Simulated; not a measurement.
## InNiW in the AlB2 type: lattice stability ahead of a resistivity run

The plan: relax InNiW in the AlB2 type, check its phonons, and, if the lattice is stable, compute its Eliashberg function and ρ(T).

Main program and level: unnamed code; DFT PBEsol, scalar-relativistic, plane waves, PAW; PAW set soft_1.

The structure was built from a prototype and need not be the compound's stable phase.

## Step 1: The structure

Symmetry: P-6m2, No. 187, hexagonal system. Conventional cell: a = 3.872 Å, b = 3.872 Å, c = 4.065 Å, α = 90.00°, β = 90.00°, γ = 120.00°. Nearest to W lie 6 In at 3.02 Å and 6 Ni at 3.02 Å. Nearest to In lie 3 Ni at 2.24 Å and 6 W at 3.02 Å. Ni has 3 In at 2.24 Å and 6 W at 3.02 Å nearest. Farther neighbours are not listed.

Structure file:

```cif
data_structure
_symmetry_space_group_name_H-M 'P-6m2'
_symmetry_Int_Tables_number 187
_cell_length_a 3.8719
_cell_length_b 3.8719
_cell_length_c 4.0654
_cell_angle_alpha 90.000
_cell_angle_beta 90.000
_cell_angle_gamma 120.000
_cell_volume 52.78
loop_
_atom_site_label
_atom_site_type_symbol
_atom_site_symmetry_multiplicity
_atom_site_Wyckoff_symbol
_atom_site_fract_x
_atom_site_fract_y
_atom_site_fract_z
_atom_site_occupancy
W1 W 1 a 0.00000 0.00000 0.00000 1
In1 In 1 d 0.33333 0.66667 0.50000 1
Ni1 Ni 1 f 0.66667 0.33333 0.50000 1
```

## Step 2: Relaxation

Lattice constant and positions set the bands and the force constants, so the cell is relaxed first.

File input.yaml:

```yaml
crystal:
  lattice:
    - [3.87185, 0.0, 0.0]
    - [-1.93593, 3.35312, 0.0]
    - [0.0, 0.0, 4.06544]
  atoms:
    - { symbol: W, position: [0.0, 0.0, 0.0] }
    - { symbol: In, position: [0.33333333, 0.66666667, 0.5] }
    - { symbol: Ni, position: [0.66666667, 0.33333333, 0.5] }
kpoints:
  mp_grid: { grid: [9, 9, 8] }
hamiltonian:
  xc: pbesol
  pseudopotentials: { kind: paw, paw: { folder: soft_1 }, xc_functional: pbe }
scf:
  occupations: { method: gaussian, width: 0.1 }
output:
  forces: true
  stress: true
  eigenvalues: true
relax:
  adjacent_minimum: "off"
  f_tol: 0.005
  max_steps: 80
  cell: { stress_tol: 0.05 }
```

The run is started by

```
dft run input.yaml --threads 4 --pin off --max-ram 12288MiB --backend cpu --events-out ev --progress --plain --runs-dir out
```

Numbers of over 12 decimals in the logs are rounded to 6 here.

What it wrote:

```text
Engine: dft, x86_64-unknown-linux-gnu
Pseudopotentials: kind: paw
Pseudopotential: W, paw, valence charge 14, recommended cutoff 420 eV (normal), soft_1/W.paw
Pseudopotential: In, paw, valence charge 13, recommended cutoff 420 eV (normal), soft_1/In.paw
Pseudopotential: Ni, paw, valence charge 18, recommended cutoff 420 eV (normal), soft_1/Ni.paw
Functional definition: PBEsol
  exchange = pbesol_x
  correlation = pbesol_c
Crystal: 3 atoms, lattice volume = 52.781 Å³
Basis set: ecut = 420 eV, 1033 PW (Γ), exchange–correlation on 54×54×60 points (8 copies of the dense FFT grid, shifted against one another)
Bands: 27, of which v1, the nominal top of the filled ones, is band 23 counted from 1 (22 counted from 0)
Symmetry: 12 space group operations
Space group: P-6m2 (ITA 187), of the structure as read, at distance tolerance 3.8e-5 Å
k-points: 60 of 648 (time reversal used)
Non-local potential: W, projectors of the file, l = 0: 3, l = 1: 2, l = 2: 2, l = 3: 1
Non-local potential: In, projectors of the file, l = 0: 2, l = 1: 2, l = 2: 2, l = 3: 1
Non-local potential: Ni, projectors of the file, l = 0: 3, l = 1: 2, l = 2: 3, l = 3: 1
PAW form: soft (Blöchl's): semilocal exchange-correlation on the pseudo side does not see the compensation charge
PAW frozen core: W, regenerated for the run's functional, and the local potential with it (the file was generated under x = pbe(κ = 0.804, μ = 0.219515), c = pbe(β = 0.066725))
PAW frozen core: In, regenerated for the run's functional, and the local potential with it (the file was generated under x = pbe(κ = 0.804, μ = 0.219515), c = pbe(β = 0.066725))
PAW frozen core: Ni, regenerated for the run's functional, and the local potential with it (the file was generated under x = pbe(κ = 0.804, μ = 0.219515), c = pbe(β = 0.066725))
PAW one-centre angular grid: W, 590 points (default); XC on 64 Gauss nodes
PAW one-centre angular grid: In, 590 points (default); XC on 64 Gauss nodes
PAW one-centre angular grid: Ni, 590 points (default); XC on 64 Gauss nodes
Initial density: superposition of atomic densities (chi_scale 0.1, normalization cell, long waves kept (reshape's long-wave potential 0.00 eV rms))
Initial wavefunctions: pseudopotential atomic-orbital guess
Functional: x = pbesol(κ = 0.804, μ = 0.123457), c = pbesol(β = 0.046)
SCF iter   1: F=—  HF=-21590.899923 eV  |F-HF|=—  |Δ(HF+E_count)|=         —  Δρ=2.44e-1  dr2=4.28e1  ethr=3.10e-3  ⟨swp⟩=5.4  Hψ=6381  notcnv=0
preconditioner: auto → Kerker (q_TF=auto, 2.657 Å⁻¹)  [metal: Δε(μ)=0.054 eV  Ē_g=10.807 eV  σ=0.100 eV  W_gap=0.28  n_scr=20 (ndim 8)  ℏωp=27.5 eV  f_vac=0.000  D(μ)=1.17/eV (n_scr^D=8)]
SCF iter   2: F=—  HF=-21588.382692 eV  |F-HF|=—  |Δ(HF+E_count)|=    2.52e0  Δρ=4.36e-1  dr2=6.69e1  ethr=3.10e-3  ⟨swp⟩=4.0  Hψ=4483  notcnv=0  defer=11
SCF iter   3: F=—  HF=-21584.876011 eV  |F-HF|=—  |Δ(HF+E_count)|=    3.51e0  Δρ=6.72e-2  dr2=3.73e0  ethr=3.10e-3  ⟨swp⟩=3.2  Hψ=3926  notcnv=0
SCF iter   4: F=—  HF=-21584.478230 eV  |F-HF|=—  |Δ(HF+E_count)|=   3.98e-1  Δρ=2.07e-1  dr2=1.90e1  ethr=3.10e-3  ⟨swp⟩=3.1  Hψ=3100  notcnv=0  defer=5  recentre
SCF iter   5: F=—  HF=-21583.897611 eV  |F-HF|=—  |Δ(HF+E_count)|=   5.81e-1  Δρ=4.96e-2  dr2=1.13e0  ethr=3.10e-3  ⟨swp⟩=2.1  Hψ=2537  notcnv=0
SCF iter   6: F=—  HF=-21583.918483 eV  |F-HF|=—  |Δ(HF+E_count)|=   2.09e-2  Δρ=4.99e-2  dr2=1.24e0  ethr=2.52e-3  ⟨swp⟩=1.2  Hψ=1825  notcnv=0
SCF iter   7: F=—  HF=-21583.884829 eV  |F-HF|=—  |Δ(HF+E_count)|=   3.37e-2  Δρ=3.34e-2  dr2=6.17e-1  ethr=2.52e-3  ⟨swp⟩=1.4  Hψ=1648  notcnv=0
SCF iter   8: F=—  HF=-21583.848307 eV  |F-HF|=—  |Δ(HF+E_count)|=   3.65e-2  Δρ=4.98e-3  dr2=1.52e-2  ethr=1.37e-3  ⟨swp⟩=1.6  Hψ=1693  notcnv=0
SCF iter   9: F=—  HF=-21583.847971 eV  |F-HF|=—  |Δ(HF+E_count)|=   3.35e-4  Δρ=4.49e-3  dr2=1.15e-2  ethr=3.38e-5  ⟨swp⟩=1.0  Hψ=2028  notcnv=0
SCF iter  10: F=—  HF=-21583.847250 eV  |F-HF|=—  |Δ(HF+E_count)|=   7.22e-4  Δρ=1.27e-3  dr2=1.01e-3  ethr=2.55e-5  ⟨swp⟩=1.0  Hψ=1615  notcnv=0
SCF iter  11: F=—  HF=-21583.847164 eV  |F-HF|=—  |Δ(HF+E_count)|=   8.60e-5  Δρ=8.93e-5  dr2=3.77e-6  ethr=2.24e-6  ⟨swp⟩=1.2  Hψ=1631  notcnv=0
SCF iter  12: F=—  HF=-21583.847162 eV  |F-HF|=—  |Δ(HF+E_count)|=   1.76e-6  Δρ=1.19e-4  dr2=6.69e-6  ethr=8.38e-9  ⟨swp⟩=2.0  Hψ=2190  notcnv=0
SCF iter  13: F=-21583.847162 eV  HF=-21583.847162 eV  |F-HF|=4.38e-8  |Δ(HF+E_count)|=   3.67e-7  Δρ=1.00e-5  dr2=6.15e-8  ethr=2.22e-10  ⟨swp⟩=4.2  Hψ=6713  notcnv=0
SCF 1 converged in 13 iterations: F = -21583.847162 eV  dr2 = 6.15e-8
  greatest PAW one-centre occupation: 1.001 electrons in one spin orbital (limit 2), on the Ni atom at site 2 (counted from 0), in its partial waves of l = 1
relax step   1: F+E_penalty+E_count = -21583.84716159 eV  Δ(F+E_penalty+E_count) = +0.000e0 eV  max|allowed force component| = 1.049e-16 eV/Å  Δτ_max = 0.0000 Å  P = -2.401 GPa  Ω = 52.781 Å³  (13 SCF iters, dr2 threshold 1.00e-7 eV, accepted)
Crystal: 3 atoms, lattice volume = 51.452 Å³
Initial density: handed on by an earlier stage of this run
Initial wavefunctions: those handed on with the density
iter 1 solved again at ethr=4.85e-5 eV; its pass at ethr=3.10e-3 eV (dr2=2.18e-2 eV) is discarded
SCF iter   1: F=—  HF=-21584.368660 eV  |F-HF|=—  |Δ(HF+E_count)|=         —  Δρ=8.21e-3  dr2=2.16e-2  ethr=4.85e-5  ⟨swp⟩=2.0  Hψ=10045  notcnv=0
preconditioner: auto → Kerker (q_TF=auto, 2.668 Å⁻¹)  [metal: Δε(μ)=0.022 eV  Ē_g=8.657 eV  σ=0.100 eV  W_gap=0.12  n_scr=20 (ndim 8)  ℏωp=27.9 eV  f_vac=0.000  D(μ)=2.68/eV (n_scr^D=20)]
SCF iter   2: F=—  HF=-21584.367011 eV  |F-HF|=—  |Δ(HF+E_count)|=   1.65e-3  Δρ=3.32e-3  dr2=3.80e-3  ethr=4.79e-5  ⟨swp⟩=1.6  Hψ=1697  notcnv=0
SCF iter   3: F=—  HF=-21584.366546 eV  |F-HF|=—  |Δ(HF+E_count)|=   4.65e-4  Δρ=1.06e-3  dr2=5.16e-4  ethr=8.45e-6  ⟨swp⟩=1.9  Hψ=1930  notcnv=0
SCF iter   4: F=—  HF=-21584.366505 eV  |F-HF|=—  |Δ(HF+E_count)|=   4.12e-5  Δρ=3.71e-4  dr2=5.55e-5  ethr=1.15e-6  ⟨swp⟩=2.0  Hψ=2439  notcnv=0
SCF iter   5: F=—  HF=-21584.366518 eV  |F-HF|=—  |Δ(HF+E_count)|=   1.39e-5  Δρ=9.38e-5  dr2=4.85e-6  ethr=1.23e-7  ⟨swp⟩=2.5  Hψ=2593  notcnv=0
SCF iter   6: F=—  HF=-21584.366517 eV  |F-HF|=—  |Δ(HF+E_count)|=   1.30e-6  Δρ=2.58e-5  dr2=5.65e-7  ethr=1.08e-8  ⟨swp⟩=2.2  Hψ=2503  notcnv=0
SCF iter   7: F=-21584.366517 eV  HF=-21584.366517 eV  |F-HF|=4.69e-8  |Δ(HF+E_count)|=   1.08e-7  Δρ=9.10e-6  dr2=7.51e-8  ethr=6.67e-10  ⟨swp⟩=6.7  Hψ=7624  notcnv=0
SCF 2 converged in 7 iterations: F = -21584.366517 eV  dr2 = 7.51e-8
[...]
relax step   5: F+E_penalty+E_count = -21585.80915223 eV  Δ(F+E_penalty+E_count) = -4.768e-1 eV  max|allowed force component| = 9.252e-17 eV/Å  Δτ_max = 0.0000 Å  P = +0.418 GPa  Ω = 47.225 Å³  energy of the carried Pulay correction = +1.671e-3 eV  (7 SCF iters, dr2 threshold 3.00e-7 eV, accepted)
relax step   6: F+E_penalty+E_count = -21586.26962357 eV  Δ(F+E_penalty+E_count) = -4.605e-1 eV  max|allowed force component| = 9.869e-17 eV/Å  Δτ_max = 0.0000 Å  P = +0.622 GPa  Ω = 46.248 Å³  energy of the carried Pulay correction = +1.991e-3 eV  (8 SCF iters, dr2 threshold 3.00e-7 eV, accepted)
relax step   7: F+E_penalty+E_count = -21586.53767681 eV  Δ(F+E_penalty+E_count) = -2.681e-1 eV  max|allowed force component| = 1.511e-16 eV/Å  Δτ_max = 0.0000 Å  P = +4.570 GPa  Ω = 44.864 Å³  energy of the carried Pulay correction = +2.443e-3 eV  (7 SCF iters, dr2 threshold 3.00e-7 eV, accepted)
relax step   8: F+E_penalty+E_count = -21586.61004729 eV  Δ(F+E_penalty+E_count) = -7.237e-2 eV  max|allowed force component| = 8.943e-17 eV/Å  Δτ_max = 0.0000 Å  P = +2.155 GPa  Ω = 45.211 Å³  energy of the carried Pulay correction = +2.349e-3 eV  (8 SCF iters, dr2 threshold 3.00e-7 eV, accepted)
relax step   9: F+E_penalty+E_count = -21586.61284882 eV  Δ(F+E_penalty+E_count) = -2.802e-3 eV  max|allowed force component| = 1.049e-16 eV/Å  Δτ_max = 0.0000 Å  P = -0.893 GPa  Ω = 45.892 Å³  energy of the carried Pulay correction = +2.135e-3 eV  (6 SCF iters, dr2 threshold 3.00e-7 eV, accepted)
relax step  10: F+E_penalty+E_count = -21586.61358566 eV  Δ(F+E_penalty+E_count) = -7.368e-4 eV  max|allowed force component| = 1.357e-16 eV/Å  Δτ_max = 0.0000 Å  P = +0.004 GPa  Ω = 45.686 Å³  energy of the carried Pulay correction = +2.200e-3 eV  (6 SCF iters, dr2 threshold 3.00e-7 eV, accepted)
relax step  11: F+E_penalty+E_count = -21586.62544602 eV  Δ(F+E_penalty+E_count) = -1.186e-2 eV  max|allowed force component| = 1.496e-16 eV/Å  Δτ_max = 0.0000 Å  P = +0.553 GPa  Ω = 45.686 Å³  stress off target by 8.43e-1 GPa  SCF on the basis re-selected at this cell (its energy is not comparable with the rows above)  (7 SCF iters)
relax step  12: F+E_penalty+E_count = -21586.62598348 eV  Δ(F+E_penalty+E_count) = -5.375e-4 eV  max|allowed force component| = 7.864e-17 eV/Å  Δτ_max = 0.0000 Å  P = +0.026 GPa  Ω = 45.810 Å³  energy of the carried Pulay correction = -4.194e-5 eV  (6 SCF iters, dr2 threshold 3.00e-7 eV, accepted)
iter 1 solved again at ethr=6.56e-8 eV; its pass at ethr=3.10e-3 eV (dr2=2.95e-5 eV) is discarded
SCF iter   1: F=—  HF=-21586.626036 eV  |F-HF|=—  |Δ(HF+E_count)|=         —  Δρ=1.49e-4  dr2=2.12e-7  ethr=6.56e-8  ⟨swp⟩=3.0  Hψ=10749  notcnv=0
preconditioner: auto → none  [metal: Δε(μ)=0.010 eV  Ē_g=9.479 eV  σ=0.100 eV  W_gap=0.06  n_scr=8 (ndim 8)  ℏωp=29.5 eV  f_vac=0.000  D(μ)=3.57/eV (n_scr^D=44)]
SCF iter   2: F=—  HF=-21586.626035 eV  |F-HF|=—  |Δ(HF+E_count)|=   1.84e-6  Δρ=7.43e-5  dr2=5.29e-8  ethr=4.72e-10  ⟨swp⟩=1.2  Hψ=1699  notcnv=0
SCF iter   3: F=—  HF=-21586.626035 eV  |F-HF|=—  |Δ(HF+E_count)|=   3.32e-7  Δρ=8.39e-7  dr2=2.28e-10  ethr=1.18e-10  ⟨swp⟩=1.0  Hψ=1620  notcnv=0
iter 4 did not close the SCF: its close was put off for the readings that it lacked (scf_convergence_deferred on its scf_iter line)
SCF iter   4: F=-21586.626035 eV  HF=-21586.626035 eV  |F-HF|=2.55e-11  |Δ(HF+E_count)|=  1.09e-11  Δρ=3.07e-7  dr2=2.95e-11  ethr=1.00e-12  ⟨swp⟩=2.0  Hψ=2420  notcnv=0
iter 5 did not close the SCF: its close was put off for the readings that it lacked (scf_convergence_deferred on its scf_iter line)
SCF iter   5: F=-21586.626035 eV  HF=-21586.626035 eV  |F-HF|=7.28e-12  |Δ(HF+E_count)|=  7.28e-12  Δρ=6.70e-8  dr2=2.66e-12  ethr=1.00e-12  ⟨swp⟩=1.0  Hψ=1620  notcnv=0
iter 6 did not close the SCF: its close was put off for the readings that it lacked (scf_convergence_deferred on its scf_iter line)
SCF iter   6: F=-21586.626035 eV  HF=-21586.626035 eV  |F-HF|=3.64e-12  |Δ(HF+E_count)|=    0.00e0  Δρ=2.62e-8  dr2=2.01e-13  ethr=1.00e-12  ⟨swp⟩=1.0  Hψ=1620  notcnv=0
iter 7 did not close the SCF: its close was put off for the readings that it lacked (scf_convergence_deferred on its scf_iter line)
SCF iter   7: F=-21586.626035 eV  HF=-21586.626035 eV  |F-HF|=3.64e-12  |Δ(HF+E_count)|=  7.28e-12  Δρ=2.86e-9  dr2=1.19e-15  ethr=1.00e-12  ⟨swp⟩=1.0  Hψ=1620  notcnv=0
SCF iter   8: F=-21586.626035 eV  HF=-21586.626035 eV  |F-HF|=3.64e-12  |Δ(HF+E_count)|=  7.28e-12  Δρ=1.07e-9  dr2=2.89e-16  ethr=1.00e-12  ⟨swp⟩=2.3  Hψ=4855  notcnv=0
SCF 13 converged in 8 iterations: F = -21586.626035 eV  dr2 = 2.89e-16
relax step  13: F+E_penalty+E_count = -21586.62603493 eV  Δ(F+E_penalty+E_count) = -5.145e-5 eV  max|allowed force component| = 7.710e-17 eV/Å  Δτ_max = 0.0000 Å  P = +0.026 GPa  Ω = 45.810 Å³  stress off target by 3.05e-2 GPa  SCF on the basis re-selected at this cell (its energy is not comparable with the rows above)  (8 SCF iters)
basis re-selected at this cell: Δ(F+E_penalty+E_count) = -5.145e-5 eV, ΔP = -0.000 GPa vs the last step (what re-selecting the basis moved, of the pressure what is left beyond the Pulay correction that the steps carried, after the strain that the cell walked since its last selection, with what the two solves' SCF thresholds leave and, on support functions, any second-order correction that the steps lacked; it is no m [...]
SCF converged after 8 iterations
Free energy (F): -21586.626035 eV
Harris-Foulkes:  -21586.626035 eV  (|F-HF|=3.64e-12)
Internal energy: -21586.608171 eV  (E = F + TS)
E sigma→0 (E₀):  -21586.617103 eV
Entropy (-TS):   -0.017864 eV (-5.955 meV/atom)
Fermi energy:    18.093323 eV
--- Per-component energies (eV) ---
  E_band       = -350.618436
  E_kinetic    = 984.715235
  E_local      = -4644.283187  (includes V_loc(G=0)·N_el)
  E_nonlocal   = 190.778099
  E_hartree    = 2313.197390
  E_xc         = -520.852742
  E_vxc        = -467.647039  (∫ρ·V_xc dr)
  E_paw        = -14212.232265  (= ΣΔE_a)
  E_vpaw       = -1040.577474  (= ΣTr[D̂ρ^β])
  E_aug_tail   = 0.001152  (compensation charges beyond the density's cutoff)
  E_ewald      = -5698.586902
  E_core_change = 0.655050  (= ΣΔE_core)
  E_smearing   = -0.017864  (= −TS)
  E_closure    = 0.000000  (closes the sum)
  Σ components = -21586.626035   (vs F -21586.626035, Δ=0.00e0)
--- Forces (eV/Å), atoms counted from 1 ---
  atom   1  W      0.00000000    -0.00000000     0.00000000
  atom   2  In     0.00000000    -0.00000000     0.00000000
  atom   3  Ni    -0.00000000     0.00000000     0.00000000
  max |Σ_I F_I| component: 2.31e-17 eV/Å
--- Stress (GPa, compression-positive) ---
        0.023029       0.000000      -0.000000
        0.000000       0.023029       0.000000
       -0.000000       0.000000       0.030452
  P = ⅓ Tr σ = 0.0255 GPa (0.255 kbar)
--- Band table (eV; the first three rows and the last of 60) ---
  k-point 0: bands = [... 19 lower, 16.0830, 16.6751, 16.6751, 20.2705, 20.2705, 20.8220, 22.0125, 22.0125]
  k-point 1: bands = [... 19 lower, 16.3595, 16.8217, 16.8217, 19.3254, 19.3254, 20.9468, 23.1695, 23.1695]
  k-point 2: bands = [... 19 lower, 17.2929, 17.2929, 17.5216, 18.3589, 18.3589, 21.3383, 21.9681, 24.3321]
  k-point 59: bands = [... 19 lower, 16.2875, 16.7700, 17.6049, 17.7620, 19.4076, 20.6807, 20.7786, 21.7720]
--- Relaxed structure (11 steps of the walk, 11 accepted, 2 SCFs on fresh bases) ---
  F+E_penalty+E_count = -21586.62603493 eV   max|allowed force component| = 7.710e-17 eV/Å   (the final SCF, on the basis selected at the relaxed cell)
  cell:  # Å, volume = 45.8096 Å³
    - [4.359931, 3.250652426974357e-6, 0.0]
    - [-2.179968, 3.775810, 0.0]
    - [0.0, 0.0, 2.782700]
  atoms:
    - { symbol: W, position: [0, 0, 0.0] }
    - { symbol: In, position: [0.333333, 0.666667, 0.500000] }
    - { symbol: Ni, position: [0.666667, 0.333333, 0.500000] }
```

It took 46 s on 4 threads of Intel Xeon Platinum 8375C at 2.90GHz (Ice Lake), shared host; peak memory 0.55 GiB.

This run has no spin polarisation, although Ni can carry a moment.

Relaxation path:

```csv
step,energy less that of the first step (eV),largest force component (eV/Å),pressure (GPa),volume (Å³)
1,0.0000,0.0000,-2.40,52.78
2,-0.5194,0.0000,-2.41,51.45
3,-1.0182,0.0000,-2.54,50.24
4,-1.4852,0.0000,-1.29,48.72
5,-1.9620,0.0000,0.42,47.23
6,-2.4225,0.0000,0.62,46.25
7,-2.6905,0.0000,4.57,44.86
8,-2.7629,0.0000,2.16,45.21
9,-2.7657,0.0000,-0.89,45.89
10,-2.7664,0.0000,0.00,45.69
11*,-2.7783,0.0000,0.55,45.69
12,-2.7788,0.0000,0.03,45.81
13*,-2.7789,0.0000,0.03,45.81
```

Relaxation steps marked * repeat the geometry before them on a plane-wave basis chosen anew for their cell, so energy and pressure can jump there.

Forces are held to the 12 operations that the run works with; a distortion that breaks them can't arise in this run.

```csv
cell as run,before,after,change
a (Å),3.872,4.360,+12.6 %
b (Å),3.872,4.360,+12.6 %
c (Å),4.065,2.783,-31.6 %
volume (Å³/atom),17.59,15.27,-13.2 %
```

Final coordinates:

```
W In Ni
1.0
     4.35993    0.00000    0.00000
    -2.17997    3.77581    0.00000
     0.00000    0.00000    2.78270
W In Ni
1 1 1
Direct
  0.00000 0.00000 0.00000
  0.33333 0.66667 0.50000
  0.66667 0.33333 0.50000
```

Numbers from this step:

```
pressure          : 0.02550 GPa
volume per atom   : 15.27 Å³/atom
metallic on mesh  : yes
gap on the k-mesh : 0 eV
```

The largest force is now zero by symmetry and the largest stress component 0.030 GPa.

## Step 3: Relaxing cell and atoms

The relaxation is repeated from the new cell as a check.

input.yaml, the sections that differ from step 2:

```yaml
crystal:
  lattice:
    - [4.3599313651, 3.2507e-06, 0.0]
    - [-2.1799684977, 3.7758096956, 0.0]
    - [0.0, 0.0, 2.7827004264]
  atoms:
    - { symbol: W, position: [0.0, 0.0, 0.0] }
    - { symbol: In, position: [0.3333333333, 0.6666666667, 0.5] }
    - { symbol: Ni, position: [0.6666666667, 0.3333333333, 0.5] }
kpoints:
  mp_grid: { grid: [9, 9, 10] }
# hamiltonian, scf, output, relax: as in step 2
```

What it wrote:

```text
[the first part of the log is left out]
  E_paw        = -14212.171152  (= ΣΔE_a)
  E_vpaw       = -1040.472225  (= ΣTr[D̂ρ^β])
  E_aug_tail   = 0.001153  (compensation charges beyond the density's cutoff)
  E_ewald      = -5698.235389
  E_core_change = 0.655050  (= ΣΔE_core)
  E_smearing   = -0.024289  (= −TS)
  E_closure    = 0.000000  (closes the sum)
  Σ components = -21586.624299   (vs F -21586.624299, Δ=0.00e0)
[...]
--- Stress (GPa, compression-positive) ---
       -0.001333      -0.000000       0.000000
       -0.000000      -0.001333       0.000000
        0.000000       0.000000      -0.013257
  P = ⅓ Tr σ = -0.0053 GPa (-0.053 kbar)
--- Band table (eV; the first three rows and the last of 72) ---
[...]
--- Relaxed structure (2 steps of the walk, 2 accepted, 1 SCFs on fresh bases) ---
[...]
cell:  # Å, volume = 45.8198 Å³
    - [4.361189, 3.251614925518669e-6, 0]
    - [-2.180597, 3.776898, 0]
    - [0, 0, 2.781714]
  atoms:
    - { symbol: W, position: [0, 0, 0] }
    - { symbol: In, position: [0.333333, 0.666667, 0.5] }
    - { symbol: Ni, position: [0.666667, 0.333333, 0.5] }
```

Wall time 8.3 s (4 threads); peak memory 0.54 GiB; 31 s of CPU time.

Little changed from the start: no atom moved by 0.005 Å and no cell edge by 0.1 %.

Numbers from this step:

```
pressure : -0.005308 GPa
```

The largest force is now zero by symmetry and the largest stress component 0.013 GPa.

(Continued in part 2 of 3.)

[Logs are printed without paths, hosts, clocks, repeated set-up lines and the standing remarks that a program may print on its own settings, such as how far it seeks lower states.]

[Hosts, paths, dates, database ids (printed as entryN), source tags and the programs' standing remarks are cut or masked in the printed files.]
